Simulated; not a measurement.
# linear In chain: how converged is the conductance?, part 3 of 4

Wanted: the settings that a converged conductance needs.

DFT PBE, plane waves, PAW; relaxation of a chain's period (the session's first sound run).

So far, conductance of the junction (G₀): step 3 (transmission, lattice sites 14, setting base run) 2.72; step 5 (10 atoms, lattice sites 10) 2.72; step 6 (22 atoms, lattice sites 22) 2.71. Also conductance of the lead as this run defines it (G₀): step 3 3.00.

**7. Transmission between the leads, box width 5 Å**

Level of this step: DFT PBE, plane waves, PAW; transmission of a junction in a chain.

System of this step: linear In chain, one bond stretched by 0.5 Å. The cell holds 14 atoms: 14 In. Its edges and angles: a = 5.000 Å, b = 5.000 Å, c = 40.992 Å, α = 90.0°, β = 90.0°, γ = 90.0°. The structure's axis is c.

From the base run, the box is changed in width: a narrow box couples the chain to its images, a wide one costs plane waves.

Input file input.yaml:

```yaml
crystal:
  lattice:
    - [5.0, 0.0, 0.0]
    - [0.0, 5.0, 0.0]
    - [0.0, 0.0, 40.9918112519]
  atoms:
    - { symbol: In, position: [0.5, 0.5, 0.0] }
    - { symbol: In, position: [0.5, 0.5, 0.070557317] }
    - { symbol: In, position: [0.5, 0.5, 0.141114635] }
    - { symbol: In, position: [0.5, 0.5, 0.211671952] }
    - { symbol: In, position: [0.5, 0.5, 0.282229269] }
    - { symbol: In, position: [0.5, 0.5, 0.352786586] }
    - { symbol: In, position: [0.5, 0.5, 0.423343904] }
    - { symbol: In, position: [0.5, 0.5, 0.506098779] }
    - { symbol: In, position: [0.5, 0.5, 0.576656096] }
    - { symbol: In, position: [0.5, 0.5, 0.647213414] }
    - { symbol: In, position: [0.5, 0.5, 0.717770731] }
    - { symbol: In, position: [0.5, 0.5, 0.788328048] }
    - { symbol: In, position: [0.5, 0.5, 0.858885365] }
    - { symbol: In, position: [0.5, 0.5, 0.929442683] }
kpoints:
  mp_grid: { grid: [1, 1, 3] }
scf:
  occupations: { method: fermi_dirac, width: 0.05 }
hamiltonian:
  xc: pbe
output:
  transmission:
    e_range: [-2, 2]
    de: 0.035
    kmesh: [1, 1]
    reduced_basis: true
    leads: [[13, 0]]
  write_potential: true
  write_density: true
  volumetric_format: npy
```

The run is started by

```
$ dft run input.yaml --threads 4 --pin off --max-ram 8192MiB --backend cpu --events-out ev --progress --plain --runs-dir out
```

Numbers of over 12 decimals in the logs are rounded to 6 here.

Log:

```text
[...]
Crystal: 14 atoms, lattice volume = 1024.795 Å³
Basis set: ecut = 420 eV, 20085 PW (Γ)
Bands: 110, of which v1, the nominal top of the filled ones, is band 91 counted from 1 (90 counted from 0)
Symmetry: 16 space group operations
[...]
k-points: 2 of 3
[...]
SCF iter   1: F=—  HF=-78352.537269 eV  |F-HF|=—  |Δ(HF+E_count)|=         —  Δρ=3.16e-3  dr2=3.85e0  ethr=1.77e-3  ⟨swp⟩=6.0  Hψ=728  notcnv=0
[...]
SCF iter  12: F=-78352.555289 eV  HF=-78352.555289 eV  |F-HF|=5.74e-8  |Δ(HF+E_count)|=   6.25e-8  Δρ=1.16e-6  dr2=8.74e-8  ethr=5.49e-11  ⟨swp⟩=8.0  Hψ=599  notcnv=0
SCF 1 converged in 12 iterations: F = -78352.555289 eV  dr2 = 8.74e-8
[...]
transmission: 51 of 306 steps passed
transmission: 102 of 306 steps passed
[...]
transmission: 306 of 306 steps passed
SCF converged after 12 iterations
Free energy (F): -78352.555289 eV
[...]
Internal energy: -78352.202217 eV  (E = F + TS)
E sigma→0 (E₀):  -78352.378753 eV
Entropy (-TS):   -0.353072 eV (-25.219 meV/atom)
Fermi energy:    2.557607 eV
[...]
--- Band table (eV) ---
  k-point 0: bands = [... 87 lower, 2.4448, 2.4448, 2.5382, 2.5382, 2.5649, 2.5649, 2.8222, 2.8222, ... 15 higher]
  k-point 1: bands = [... 87 lower, 2.4545, 2.4545, 2.4955, 2.4955, 2.6099, 2.6288, 2.6288, 2.7367, ... 15 higher]
--- Transmission ---
  basis      : 221 plane waves across, 51 finite elements along
  points     : 1, standing for a mesh of 1 x 1
  unconverged: the k-mesh may be too coarse, since an axis without vacuum has one point: set a kmesh with more there, and mesh_tolerance
[...]
filled         : 13.9 meV over the level at which it is neutral
    channels       : 3.000000e0 a spin
[...]
junction   : crystal 0 to crystal 0, -1.45 to 36.65 Å
    transmission   : 2.620859e0 a spin
[...]
conductance    : 7.9275e14 S/m² at 300 K (7.9706e14 on every other energy)
[...]
resistance     : 1.7969e-4 Ω µm² beyond half of each lead's own
```

Wall time 19 s (4 threads of Arm Neoverse V1, shared host); peak memory 1.4 GiB; 68 s of CPU time.

The run finished; it serves as a test, and its numbers are not taken as the result.

Side by side:

```csv
quantity,this run,sound run,difference
energy at zero smearing (eV),-78352.38,-78352.27,-0.109
"transmission at the energy nearest the Fermi level, one spin",2.6209,2.7510,-0.130
step of the lead's Hamiltonian (meV),6.9,5,1.90
conductance of the lead as this run defines it (G₀),2.9828,2.9982,-0.0154
conductance of the junction (G₀),2.5579,2.7224,-0.164
```

One result that differs is the step of the lead's Hamiltonian, 6.9 meV against 5 meV.

**8. The open system, box width 6 Å**

From the base run, the box is changed in width: a narrow box couples the chain to its images, a wide one costs plane waves.

The cell differs from the one that the last finished run ended in (a 5.000 → 6.000 Å, b 5.000 → 6.000 Å).

input.yaml: that of step 7 with these lines changed.

```diff
@@ -2,4 +2,4 @@
   lattice:
-    - [5.0, 0.0, 0.0]
-    - [0.0, 5.0, 0.0]
+    - [6.0, 0.0, 0.0]
+    - [0.0, 6.0, 0.0]
     - [0.0, 0.0, 40.9918112519]
```

Log:

```text
[...]
Crystal: 14 atoms, lattice volume = 1475.705 Å³
Basis set: ecut = 420 eV, 28685 PW (Γ)
Bands: 110, of which v1, the nominal top of the filled ones, is band 91 counted from 1 (90 counted from 0)
Symmetry: 16 space group operations
[...]
k-points: 2 of 3
[...]
basis      : 317 plane waves across, 51 finite elements along
  points     : 1, standing for a mesh of 1 x 1
[...]
filled         : 11.3 meV over the level at which it is neutral
    channels       : 3.000000e0 a spin
[...]
junction   : crystal 0 to crystal 0, -1.45 to 36.65 Å
    transmission   : 2.720409e0 a spin
[...]
conductance    : 5.7801e14 S/m² at 300 K (5.7757e14 on every other energy)
[...]
resistance     : 1.7954e-4 Ω µm² beyond half of each lead's own
[key lines of the parts left out:]
SCF converged after 10 iterations
Free energy (F): -78351.310874 eV
Fermi energy:    0.465359 eV
```

Run time: 28 s. Hardware: 4 threads; peak memory 2 GiB; 99 s of CPU time.

The transmission, one spin by energy, zero at the Fermi level:

```csv
energy (eV),"transmission, one spin"
-2.000,0
-1.790,0
-1.615,0
-1.405,0.941
-1.195,0.933
-0.985,0.929
-0.810,0.928
-0.600,0.927
-0.390,0.927
-0.215,0.926
-0.005,2.72
0.205,2.52
0.415,2.39
0.590,2.38
0.800,2.41
1.010,2.45
1.185,2.48
1.395,2.50
1.605,2.51
1.815,2.51
```

The conductance is 2.69 G₀, with 3 channels a spin open in the lead. The conductance lies -1.4 % from that of the first transmission run. The cell's energy moves by +1.11 eV against the base run, a measure of how much the chain feels its images. The lead's Hamiltonian steps by 3.8 meV, which the program lets pass, though it counts in the error estimate.

**9. Transmission, box width 10 Å**

From the base run, the box is changed in width: a narrow box couples the chain to its images, a wide one costs plane waves.

The cell differs from that of the last finished run only in the vacuum's length (a 6.000 → 10.000 Å, b 6.000 → 10.000 Å).

input.yaml: that of step 8 with these lines changed.

```diff
@@ -2,4 +2,4 @@
   lattice:
-    - [6.0, 0.0, 0.0]
-    - [0.0, 6.0, 0.0]
+    - [10.0, 0.0, 0.0]
+    - [0.0, 10.0, 0.0]
     - [0.0, 0.0, 40.9918112519]
```

Log:

```text
[...]
Crystal: 14 atoms, lattice volume = 4099.181 Å³
Basis set: ecut = 420 eV, 80221 PW (Γ)
Bands: 110, of which v1, the nominal top of the filled ones, is band 91 counted from 1 (90 counted from 0)
Symmetry: 16 space group operations
[...]
k-points: 2 of 3
[...]
basis      : 877 plane waves across, 51 finite elements along
  points     : 1, standing for a mesh of 1 x 1
[...]
filled         : 9.9 meV over the level at which it is neutral
    channels       : 3.000000e0 a spin
[...]
junction   : crystal 0 to crystal 0, -1.45 to 36.65 Å
    transmission   : 2.741866e0 a spin
[...]
conductance    : 2.1041e14 S/m² at 300 K (2.1028e14 on every other energy)
[...]
resistance     : 4.4927e-4 Ω µm² beyond half of each lead's own
[key lines of the parts left out:]
SCF converged after 10 iterations
Free energy (F): -78353.101339 eV
Fermi energy:    -2.305172 eV
```

Elapsed: 2.5 min, on 4 threads; peak memory 5.1 GiB.

The transmission, one spin by energy, zero at the Fermi level:

```csv
energy (eV),"transmission, one spin"
-2.000,0.733
-1.790,0.519
-1.615,0
-1.405,0
-1.195,0.895
-0.985,0.918
-0.810,0.919
-0.600,0.921
-0.390,0.922
-0.215,0.923
-0.005,2.74
0.205,2.55
0.415,2.46
0.590,2.46
0.800,2.49
1.010,2.52
1.185,2.55
1.395,2.57
1.605,2.58
1.815,2.58
```

The conductance is 2.72 G₀, with 3 channels a spin open in the lead. The conductance lies -0.2 % from that of the first transmission run. The cell's energy moves by -0.68 eV against the base run, a measure of how much the chain feels its images. The lead's Hamiltonian steps by 3.9 meV, which the program lets pass, though it counts in the error estimate.

**10. Transmission, 14 atoms, cutoff 250 eV**

From the base run, the cutoff is changed: it sets the number of plane waves, and with it time and memory. Against the base run, the cutoff is 250 eV against 420.

input.yaml: that of step 9 with these lines changed.

```diff
@@ -2,4 +2,4 @@
   lattice:
-    - [10.0, 0.0, 0.0]
-    - [0.0, 10.0, 0.0]
+    - [7.5, 0.0, 0.0]
+    - [0.0, 7.5, 0.0]
     - [0.0, 0.0, 40.9918112519]
@@ -36 +36,3 @@
   volumetric_format: npy
+basis:
+  ecutwfc: "250 eV"
```

Log:

```text
Warning: basis.ecutwfc = 250 eV is below the records' recommended 420 eV, and the density's cutoff is lower with it unless basis.ecutrho_ratio is high enough to keep the records' density cutoff: compare with a run at a higher cutoff
[...]
Crystal: 14 atoms, lattice volume = 2305.789 Å³
Basis set: ecut = 250 eV, 20789 PW (Γ)
Bands: 110, of which v1, the nominal top of the filled ones, is band 91 counted from 1 (90 counted from 0)
Symmetry: 16 space group operations
[...]
k-points: 2 of 3
[...]
SCF iter   1: F=—  HF=-78339.996332 eV  |F-HF|=—  |Δ(HF+E_count)|=         —  Δρ=8.25e-3  dr2=8.90e-1  ethr=1.77e-3  ⟨swp⟩=5.0  Hψ=692  notcnv=0
[...]
SCF iter  11: F=-78339.680585 eV  HF=-78339.680585 eV  |F-HF|=2.10e-8  |Δ(HF+E_count)|=   8.24e-9  Δρ=5.01e-7  dr2=3.14e-8  ethr=5.49e-11  ⟨swp⟩=9.5  Hψ=509  notcnv=0
SCF 1 converged in 11 iterations: F = -78339.680585 eV  dr2 = 3.14e-8
[...]
transmission: 40 of 240 steps passed
transmission: 80 of 240 steps passed
[...]
transmission: 240 of 240 steps passed
[...]
SCF converged after 11 iterations
Free energy (F): -78339.680585 eV
[...]
Internal energy: -78339.370880 eV  (E = F + TS)
E sigma→0 (E₀):  -78339.525733 eV
Entropy (-TS):   -0.309704 eV (-22.122 meV/atom)
Fermi energy:    -1.117721 eV
[...]
--- Band table (eV) ---
  k-point 0: bands = [... 87 lower, -1.2082, -1.1972, -1.1972, -1.1738, -1.1738, -1.0707, -0.9093, -0.9093, ... 15 higher]
  k-point 1: bands = [... 87 lower, -1.2806, -1.2401, -1.2401, -1.1075, -1.1075, -1.0051, -1.0051, -0.7409, ... 15 higher]
--- Transmission ---
  basis      : 293 plane waves across, 40 finite elements along
  points     : 1, standing for a mesh of 1 x 1
[...]
filled         : 27.3 meV over the level at which it is neutral
    channels       : 3.000000e0 a spin
[...]
junction   : crystal 0 to crystal 0, -1.45 to 36.65 Å
    transmission   : 2.751865e0 a spin
[...]
conductance    : 3.7581e14 S/m² at 300 K (3.7561e14 on every other energy)
[...]
resistance     : 2.4031e-4 Ω µm² beyond half of each lead's own
```

It took 24 s on 4 threads; peak memory 1.5 GiB.

The run finished; it serves as a test, and its numbers are not taken as the result.

The two runs compared:

```csv
quantity,this run,sound run,difference
energy at zero smearing (eV),-78339.53,-78352.27,12.7
"transmission at the energy nearest the Fermi level, one spin",2.7519,2.7510,9.2e-4
step of the lead's Hamiltonian (meV),5.1,5,0.1000
conductance of the lead as this run defines it (G₀),2.9991,2.9982,8.7e-4
conductance of the junction (G₀),2.7283,2.7224,0.00595
```

**11. Transmission between the leads, 14 atoms, cutoff 330 eV**

From the base run, the cutoff is changed: it sets the number of plane waves, and with it time and memory. Against the base run, the cutoff is 330 eV against 420.

input.yaml: that of step 10 with these lines changed.

```diff
@@ -37,2 +37,2 @@
 basis:
-  ecutwfc: "250 eV"
+  ecutwfc: "330 eV"
```

Log:

```text
[...]
Crystal: 14 atoms, lattice volume = 2305.789 Å³
Basis set: ecut = 330 eV, 31321 PW (Γ)
Bands: 110, of which v1, the nominal top of the filled ones, is band 91 counted from 1 (90 counted from 0)
Symmetry: 16 space group operations
[...]
k-points: 2 of 3
[...]
basis      : 385 plane waves across, 46 finite elements along
  points     : 1, standing for a mesh of 1 x 1
[...]
filled         : 8.3 meV over the level at which it is neutral
    channels       : 3.000000e0 a spin
[...]
junction   : crystal 0 to crystal 0, -1.45 to 36.65 Å
    transmission   : 2.750713e0 a spin
[...]
conductance    : 3.7499e14 S/m² at 300 K (3.7470e14 on every other energy)
[...]
resistance     : 2.4611e-4 Ω µm² beyond half of each lead's own
[key lines of the parts left out:]
SCF converged after 10 iterations
Free energy (F): -78352.303339 eV
Fermi energy:    -1.136993 eV
```

It took 36 s on 4 threads; peak memory 2.1 GiB.

Table of transmission, one spin by energy, zero at the Fermi level:

energy (eV), transmission, one spin and a bar:
```
   -2.000       0.71 ########
   -1.895       0.61 #######
   -1.790       0.09 #
   -1.685       0.00 
   -1.615       0.00 
   -1.510       0.00 
   -1.405       0.00 
   -1.300       0.64 #######
   -1.195       0.92 ##########
   -1.090       0.92 ##########
   -0.985       0.92 ##########
   -0.915       0.92 ##########
   -0.810       0.92 ##########
   -0.705       0.92 ##########
   -0.600       0.92 ##########
   -0.495       0.92 ##########
   -0.390       0.93 ##########
   -0.285       0.93 ##########
   -0.215       0.93 ##########
   -0.110       2.52 ############################
   -0.005       2.75 ##############################
    0.100       2.67 #############################
    0.205       2.55 ############################
    0.310       2.47 ###########################
    0.415       2.44 ###########################
    0.485       2.44 ###########################
    0.590       2.44 ###########################
    0.695       2.45 ###########################
    0.800       2.47 ###########################
    0.905       2.48 ###########################
    1.010       2.50 ###########################
    1.115       2.52 ###########################
    1.185       2.53 ############################
    1.290       2.54 ############################
    1.395       2.55 ############################
    1.500       2.55 ############################
    1.605       2.56 ############################
    1.710       2.56 ############################
    1.815       2.55 ############################
    1.885       2.55 ############################
```

The conductance is 2.72 G₀, with 3 channels a spin open in the lead. The conductance lies +0.0 % from that of the first transmission run. The lead's Hamiltonian steps by 5.0 meV, which the program lets pass, though it counts in the error estimate.

**12. Transmission, 14 atoms, cutoff 550 eV**

From the base run, the cutoff is changed: it sets the number of plane waves, and with it time and memory. Against the base run, the cutoff is 550 eV against 420.

input.yaml: that of step 11 with these lines changed.

```diff
@@ -37,2 +37,2 @@
 basis:
-  ecutwfc: "330 eV"
+  ecutwfc: "550 eV"
```

Log:

```text
[...]
Crystal: 14 atoms, lattice volume = 2305.789 Å³
Basis set: ecut = 550 eV, 67645 PW (Γ)
Bands: 110, of which v1, the nominal top of the filled ones, is band 91 counted from 1 (90 counted from 0)
Symmetry: 16 space group operations
[...]
k-points: 2 of 3
[...]
basis      : 657 plane waves across, 59 finite elements along
  points     : 1, standing for a mesh of 1 x 1
[...]
filled         : 7.5 meV over the level at which it is neutral
    channels       : 3.000000e0 a spin
[...]
junction   : crystal 0 to crystal 0, -1.45 to 36.65 Å
    transmission   : 2.750979e0 a spin
[...]
conductance    : 3.7498e14 S/m² at 300 K (3.7468e14 on every other energy)
[...]
resistance     : 2.4615e-4 Ω µm² beyond half of each lead's own
[key lines of the parts left out:]
SCF converged after 10 iterations
Free energy (F): -78352.441702 eV
Fermi energy:    -1.137926 eV
```

The job ended after 77 s (4 threads; peak memory 4.3 GiB; 4.2 min of CPU time).

The transmission, one spin by energy, zero at the Fermi level:

```csv
energy (eV),"transmission, one spin"
-2.000,0.707
-1.895,0.617
-1.790,0.111
-1.685,0
-1.615,0
-1.510,0
-1.405,0
-1.300,0.577
-1.195,0.915
-1.090,0.921
-0.985,0.921
-0.915,0.922
-0.810,0.922
-0.705,0.923
-0.600,0.924
-0.495,0.924
-0.390,0.925
-0.285,0.925
-0.215,0.925
-0.110,2.52
-0.005,2.75
0.100,2.67
0.205,2.55
0.310,2.47
0.415,2.44
0.485,2.44
0.590,2.44
0.695,2.45
0.800,2.47
0.905,2.48
1.010,2.50
1.115,2.52
1.185,2.53
1.290,2.54
1.395,2.55
1.500,2.55
1.605,2.56
1.710,2.56
1.815,2.55
1.885,2.55
```

The conductance is 2.72 G₀, with 3 channels a spin open in the lead. The conductance lies -0.0 % from that of the first transmission run. The lead's Hamiltonian steps by 5.0 meV, which the program lets pass, though it counts in the error estimate.

[end of part 3 of 4]

[Logs are printed without paths, hosts, clocks, repeated set-up lines and the standing remarks that a program may print on its own settings, such as how far it seeks lower states.]

[Hosts, paths, dates, database ids (printed as entryN), source tags and the programs' standing remarks are cut or masked in the printed files.]
